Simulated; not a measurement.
# Na on Ta(110): change of the work function, part 2 of 3

Wanted: Δφ(θ) for Na/Ta(110), starting from the longbridge site.

Plane-wave DFT, PBE, built-in PAW (the session's first sound run).

So far, work function, upper face (eV): step 2 (the clean slab) 4.76; step 3 (37 atoms, coverage 0.111 ML, cell 3x3) 3.13; step 4 (17 atoms, coverage 0.25 ML, cell 2x2) 1.99.

## (5) The covered slab, k-mesh 6×6×1, coverage 0.5 ML

System of this step: Na/Ta(110). The cell holds 18 atoms: 16 Ta and 2 Na. Cell: a = 5.733 Å, b = 5.733 Å, c = 28.051 Å, α = 90.0°, β = 90.0°, γ = 70.5°. Vacuum lies along c.

The input, input.yaml:

```yaml
crystal:
  lattice:
    - [4.6810468914, -3.31, 0.0]
    - [4.6810468914, 3.31, 0.0]
    - [0.0, 0.0, 28.0506511798]
  atoms:
    - { symbol: Ta, position: [0.0, 0.0, 0.3208481665] }
    - { symbol: Ta, position: [0.25, 0.25, 0.4042873506] }
    - { symbol: Ta, position: [0.0, 0.0, 0.4878985716] }
    - { symbol: Ta, position: [0.25, 0.25, 0.5680767763] }
    - { symbol: Ta, position: [0.0, 0.5, 0.3208481665] }
    - { symbol: Ta, position: [0.25, 0.75, 0.4042873506] }
    - { symbol: Ta, position: [0.0, 0.5, 0.4878985716] }
    - { symbol: Ta, position: [0.25, 0.75, 0.5680767763] }
    - { symbol: Ta, position: [0.5, 0.0, 0.3208481665] }
    - { symbol: Ta, position: [0.75, 0.25, 0.4042873506] }
    - { symbol: Ta, position: [0.5, 0.0, 0.4878985716] }
    - { symbol: Ta, position: [0.75, 0.25, 0.5680767763] }
    - { symbol: Ta, position: [0.5, 0.5, 0.3208481665] }
    - { symbol: Ta, position: [0.75, 0.75, 0.4042873506] }
    - { symbol: Ta, position: [0.5, 0.5, 0.4878985716] }
    - { symbol: Ta, position: [0.75, 0.75, 0.5680767763] }
    - { symbol: Na, position: [0.0, 0.0, 0.6791518335] }
    - { symbol: Na, position: [0.5, 0.5, 0.6791518335] }
kpoints:
  mp_grid: { grid: [6, 6, 1] }
hamiltonian:
  xc: pbe
scf:
  occupations: { method: fermi_dirac, width: 0.1 }
  convergence: { dr2_threshold: 1.0e-08 }
efield:
  axis: 3
  dipole_correction: true
  ramp_position: 0.97
  ramp_width: 0.06
relax:
  f_tol: 0.02
  max_steps: 60
  constraints: [{ sites: [0, 1, 4, 5, 8, 9, 12, 13] }]
output:
  bader: true
  dos: { projected: true, e_range: [-8, 4] }
  write_potential: true
  write_density: true
  volumetric_format: npy
```

Started as:

```sh
$ dft run input.yaml --threads 4 --pin off --max-ram 12288MiB --backend cpu --events-out ev --progress --plain --runs-dir out
```

It took 5.4 min on 4 threads of Arm Neoverse V1, shared host; peak memory 3.2 GiB; 21 min of CPU time.

The steps of the relaxation:

| step | energy less that of the first step (eV) | largest force component (eV/Å) |
| --- | --- | --- |
| 1 | 0.0000 | 0.4709 |
| 2 | -0.0935 | 0.3327 |
| 3 | -0.1864 | 0.1332 |
| 4 | -0.1945 | 0.0481 |
| 5 | -0.1954 | 0.0048 |

The run keeps the 8 symmetry operations that it works with, so distortions that break them were not tested.

The atoms that moved most (Å):

| atom | dx | dy | dz | length |
| --- | --- | --- | --- | --- |
| Na18 | 0.000 | 0.000 | -0.335 | 0.335 |
| Na17 | 0.000 | 0.000 | -0.335 | 0.335 |
| Ta4 | 0.000 | 0.000 | 0.074 | 0.074 |
| Ta16 | 0.000 | 0.000 | 0.074 | 0.074 |
| Ta3 | 0.000 | 0.000 | -0.019 | 0.019 |
| Ta15 | 0.000 | 0.000 | -0.019 | 0.019 |
| Ta7 | 0.000 | 0.000 | 0.013 | 0.013 |
| Ta11 | 0.000 | 0.000 | 0.013 | 0.013 |

Running mean over 2.341 Å of the planar mean; the ramp of the sawtooth is left out. Electron's electrostatic potential energy less the Fermi level against z:

z (Å), electron's electrostatic potential energy less the Fermi level (eV) and a bar from the least value:
```
      3.5        4.8 ##############################
      4.0        4.8 ##############################
      4.5        4.8 ##############################
      5.0        4.8 ##############################
      5.5        4.7 ##############################
      6.0        4.6 ##############################
      6.5        4.2 #############################
      7.0        2.9 ##########################
      7.5       -0.3 ####################
      8.0       -5.2 ##########
      8.5       -8.9 ###
      9.0      -10.1 #
      9.5      -10.1 #
     10.0      -10.0 #
     10.5      -10.0 #
     11.0      -10.0 #
     11.5      -10.0 #
     12.0       -9.9 #
     12.5       -9.9 #
     13.0       -9.9 #
     13.5      -10.0 #
     14.0      -10.2 #
     14.5      -10.5 
     15.0      -10.5 
     15.5      -10.4 
     16.0      -10.1 #
     16.5       -8.9 ###
     17.0       -5.6 ##########
     17.5       -2.2 ################
     18.0       -0.8 ###################
     18.5       -0.7 ###################
     19.0       -0.9 ###################
     19.5       -0.6 ###################
     20.0        0.5 ######################
     20.5        1.4 #######################
     21.0        1.8 ########################
     21.5        2.0 #########################
     22.0        2.1 #########################
     22.5        2.1 #########################
     23.0        2.2 #########################
     23.5        2.2 #########################
     24.0        2.2 #########################
     24.5        2.2 #########################
```

The relaxation took 5 steps and lowered the energy by 0.20 eV; the largest force on the free atoms ends at 0.0048 eV/Å.

The covered face has 2.18 eV, -2.59 eV against the clean one; the bare back face has moved by -0.04 eV, a measure of how thin the slab is.

## (6) Work function against coverage

This step: plane-wave DFT, PBE, built-in PAW; work function against coverage.

The runs are now put side by side.

Numbers from this step:

* work function of the clean face: 4.763 eV
* largest change of the work function: -2.770 eV

The work function of the covered face by coverage:

| coverage (adsorbates/nm²) | work function of the covered face (eV) |
| --- | --- |
| 0.00 | 4.76 |
| 1.43 | 3.13 |
| 3.23 | 1.99 |
| 6.45 | 2.18 |

The dipole per adsorbate comes from the change of the cell's dipole. Coverage, by row:

| coverage (1/nm²) | coverage (ML) | work function (eV) | change (eV) | dipole per adsorbate, positive end outwards (debye) | mean height of the added atoms over the highest substrate atom (Å) |
| --- | --- | --- | --- | --- | --- |
| 1.434 | 0.1111 | 3.135 | -1.628 | 2.984 | 2.78 |
| 3.227 | 0.25 | 1.994 | -2.77 | 2.249 | 2.723 |
| 6.454 | 0.5 | 2.176 | -2.587 | 1.047 | 2.706 |

## (7) The slab at 0.25 ML, atoms frozen

This step: plane-wave DFT, PBE, built-in PAW.

System of this step: Na/Ta(110). The cell holds 17 atoms: 16 Ta and 1 Na. Cell: a = 5.733 Å, b = 5.733 Å, c = 28.051 Å, α = 90.0°, β = 90.0°, γ = 70.5°. Vacuum lies along c.

To see where the charge goes, the covered slab, the bare substrate and the adsorbate layer are each run at the same frozen positions and on the same grid.

The input, input.yaml:

```yaml
crystal:
  lattice:
    - [4.6810468914, -3.31, 0.0]
    - [4.6810468914, 3.31, 0.0]
    - [0.0, 0.0, 28.0506511798]
  atoms:
    - { symbol: Ta, position: [0.0, 0.0, 0.3208481665] }
    - { symbol: Ta, position: [0.25, 0.25, 0.4042873506] }
    - { symbol: Ta, position: [0.0, 0.0, 0.4879315437] }
    - { symbol: Ta, position: [0.2487579354, 0.2487579354, 0.5697958752] }
    - { symbol: Ta, position: [0.0, 0.5, 0.3208481665] }
    - { symbol: Ta, position: [0.25, 0.75, 0.4042873506] }
    - { symbol: Ta, position: [0.0, 0.5, 0.4880581278] }
    - { symbol: Ta, position: [0.2534288657, 0.7465711343, 0.5683945457] }
    - { symbol: Ta, position: [0.5, 0.0, 0.3208481665] }
    - { symbol: Ta, position: [0.75, 0.25, 0.4042873506] }
    - { symbol: Ta, position: [0.5, 0.0, 0.4880581278] }
    - { symbol: Ta, position: [0.7465711343, 0.2534288657, 0.5683945457] }
    - { symbol: Ta, position: [0.5, 0.5, 0.3208481665] }
    - { symbol: Ta, position: [0.75, 0.75, 0.4042873506] }
    - { symbol: Ta, position: [0.5, 0.5, 0.487018007] }
    - { symbol: Ta, position: [0.7512420646, 0.7512420646, 0.5697958752] }
    - { symbol: Na, position: [0.0, 0.0, 0.6668594469] }
kpoints:
  mp_grid: { grid: [6, 6, 1] }
hamiltonian:
  xc: pbe
scf:
  occupations: { method: fermi_dirac, width: 0.1 }
  convergence: { dr2_threshold: 1.0e-08 }
efield:
  axis: 3
  dipole_correction: true
  ramp_position: 0.97
  ramp_width: 0.06
output:
  write_potential: true
  write_density: true
  volumetric_format: npy
```

It took 68 s on 4 threads; peak memory 3 GiB.

Numbers from this step:

```yaml
energy_at_zero_smearing: -160393.9936 eV
work_function_upper_face: 1.996 eV
work_function_lower_face: 4.782 eV
dipole_along_the_normal: 0.4771 e·Å
step_between_the_vacuum_levels: -2.786 eV
```

The work function of the upper face is 2.00 eV.

## (8) The substrate of the 0.25 ML cell alone

System of this step: Na/Ta(110), substrate alone, atoms held. The cell holds 16 atoms: 16 Ta. Its edges and angles: a = 5.733 Å, b = 5.733 Å, c = 28.051 Å, α = 90.0°, β = 90.0°, γ = 70.5°. Vacuum lies along c.

The second part, atoms unmoved.

Edit input.yaml of step 7 so:

```diff
@@ -22,3 +22,2 @@
     - { symbol: Ta, position: [0.7512420646, 0.7512420646, 0.5697958752] }
-    - { symbol: Na, position: [0.0, 0.0, 0.6668594469] }
 kpoints:
```

Wall time 61 s (4 threads); peak memory 2.9 GiB; 3.9 min of CPU time.

This step gave:

```
energy at zero smearing        : -158906.7337 eV
work function, upper face      : 4.782 eV
work function, lower face      : 4.815 eV
dipole along the normal        : 0.005560 e·Å
step between the vacuum levels : -0.03247 eV
```

The work function of the upper face is 4.78 eV.

## (9) The adsorbate layer of the 0.25 ML cell alone

System of this step: Na/Ta(110), adsorbate layer alone, atoms held. The cell holds 1 atom: 1 Na. Its edges and angles: a = 5.733 Å, b = 5.733 Å, c = 28.051 Å, α = 90.0°, β = 90.0°, γ = 70.5°. Vacuum lies along c.

The third part; a free layer of atoms may carry a moment, so spin is on.

input.yaml, the sections that differ from step 8:

```yaml
crystal:
  lattice:
    - [4.6810468914, -3.31, 0.0]
    - [4.6810468914, 3.31, 0.0]
    - [0.0, 0.0, 28.0506511798]
  atoms:
    - { symbol: Na, position: [0.0, 0.0, 0.6668594469], spin: 1.0 }
magnetization:
  spin_polarized: true
# kpoints, hamiltonian, scf, efield, output: as in step 8
```

Wall time 11 s (4 threads); peak memory 0.98 GiB; 39 s of CPU time.

This step gave:

```yaml
energy_at_zero_smearing: -1485.4748 eV
work_function_upper_face: 2.864 eV
dipole_along_the_normal: 5.59e-6 e·Å
```

At this spacing and smearing the free layer keeps no moment.

## (10) Where the charge went at 0.25 ML

This step: plane-wave DFT, PBE, built-in PAW; density difference on adsorption.

The densities of the parts are taken from that of the whole and averaged over planes; the first moment of what is left gives the step in the potential.

Numbers from this step:

* largest charge moved: 0.007519 e/Å²
* potential step from the moved charge: -2.754 eV

The electron density difference oscillates, so the rows of the table below give means over windows of 1 Å about each position, cut where the curve ends. Its maxima inside the range that stand out by 2 % of the span (Å: e/Å³): 8.5: 3.7e-4, 10.5: 1.8e-4, 12.3: 2.3e-4, 13.9: 4.4e-4, 15.9: 0.00122, 17.5: 0.00928. Its minima: 9.5: -2.3e-4, 11.2: -2.1e-4, 13.1: -7.5e-5, 15.2: -0.00145, 16.5: -0.00375, 19.7: -0.00399.

Planar mean, whole system less its parts. Table of electron density difference by z; means over each step:

| z (Å) | electron density difference (e/Å³) |
| --- | --- |
| 4 | -4.7e-7 |
| 5 | -3.7e-6 |
| 6 | -2.5e-5 |
| 7 | -9.8e-5 |
| 8 | 1.0e-4 |
| 9 | 2.6e-5 |
| 10 | -9.3e-6 |
| 11 | -5.0e-5 |
| 12 | 9.5e-5 |
| 13 | 3.5e-5 |
| 14 | 9.9e-5 |
| 15 | -0.00113 |
| 16 | -7.9e-4 |
| 17 | 0.00415 |
| 18 | 0.00507 |
| 19 | -0.00204 |
| 20 | -0.00352 |
| 21 | -0.00149 |
| 22 | -3.5e-4 |
| 23 | -6.8e-5 |
| 24 | -1.2e-5 |
| 25 | -1.8e-6 |
| 26 | -2.6e-7 |

Planar mean, whole system less its parts. Table of electrons moved below z by z:

z (Å), electrons moved below z (e/Å²) and a bar from the least value:
```
        4    0.00000 ####
        5    0.00000 ####
        6   -0.00001 ####
        7   -0.00007 ####
        8   -0.00015 ####
        9    0.00005 #####
       10   -0.00006 ####
       11    0.00002 #####
       12   -0.00005 ####
       13    0.00007 #####
       14    0.00026 #####
       15   -0.00042 ###
       16   -0.00069 ##
       17   -0.00117 
       18    0.00661 #############################
       19    0.00676 ##############################
       20    0.00323 #################
       21    0.00085 ########
       22    0.00017 #####
       23    0.00003 #####
       24    0.00000 ####
       25    0.00000 ####
```

## (11) A changed input

This step: plane-wave DFT, PBE, built-in PAW.

System of this step: Na/Ta(110). The cell holds 18 atoms: 16 Ta and 2 Na. Cell: a = 5.733 Å, b = 5.733 Å, c = 28.051 Å, α = 90.0°, β = 90.0°, γ = 70.5°. Vacuum lies along c.

A run with a changed input: it repeats the earlier run at 0.5 ML with scf.occupations.width from 0.1 removed and scf.occupations.method from fermi_dirac to tetrahedron_uncorrected.

The input, input.yaml:

```yaml
crystal:
  lattice:
    - [4.6810468914, -3.31, 0.0]
    - [4.6810468914, 3.31, 0.0]
    - [0.0, 0.0, 28.0506511798]
  atoms:
    - { symbol: Ta, position: [0.0, 0.0, 0.3208481665] }
    - { symbol: Ta, position: [0.25, 0.25, 0.4042873506] }
    - { symbol: Ta, position: [0.0, 0.0, 0.4878985716] }
    - { symbol: Ta, position: [0.25, 0.25, 0.5680767763] }
    - { symbol: Ta, position: [0.0, 0.5, 0.3208481665] }
    - { symbol: Ta, position: [0.25, 0.75, 0.4042873506] }
    - { symbol: Ta, position: [0.0, 0.5, 0.4878985716] }
    - { symbol: Ta, position: [0.25, 0.75, 0.5680767763] }
    - { symbol: Ta, position: [0.5, 0.0, 0.3208481665] }
    - { symbol: Ta, position: [0.75, 0.25, 0.4042873506] }
    - { symbol: Ta, position: [0.5, 0.0, 0.4878985716] }
    - { symbol: Ta, position: [0.75, 0.25, 0.5680767763] }
    - { symbol: Ta, position: [0.5, 0.5, 0.3208481665] }
    - { symbol: Ta, position: [0.75, 0.75, 0.4042873506] }
    - { symbol: Ta, position: [0.5, 0.5, 0.4878985716] }
    - { symbol: Ta, position: [0.75, 0.75, 0.5680767763] }
    - { symbol: Na, position: [0.0, 0.0, 0.6791518335] }
    - { symbol: Na, position: [0.5, 0.5, 0.6791518335] }
kpoints:
  mp_grid: { grid: [6, 6, 1] }
hamiltonian:
  xc: pbe
scf:
  occupations: { method: tetrahedron_uncorrected }
  convergence: { dr2_threshold: 1.0e-08 }
efield:
  axis: 3
  dipole_correction: true
  ramp_position: 0.97
  ramp_width: 0.06
relax:
  f_tol: 0.02
  max_steps: 60
  constraints: [{ sites: [0, 1, 4, 5, 8, 9, 12, 13] }]
output:
  bader: true
  dos: { projected: true, e_range: [-8, 4] }
  write_potential: true
  write_density: true
  volumetric_format: npy
```

Elapsed: 8.2 min, on 4 threads; peak memory 2.8 GiB; 32 min of CPU time.

(Part 2 of 3 ends here.)

[Logs are printed without paths, hosts, clocks, repeated set-up lines and the standing remarks that a program may print on its own settings, such as how far it seeks lower states.]

[Hosts, paths, dates, database ids (printed as entryN), source tags and the programs' standing remarks are cut or masked in the printed files.]

[Maps of the electrostatic potential energy from the program leave out the sawtooth potential of an applied field or a dipole correction, so their vacuum need not be flat; planar profiles and work functions include it.]
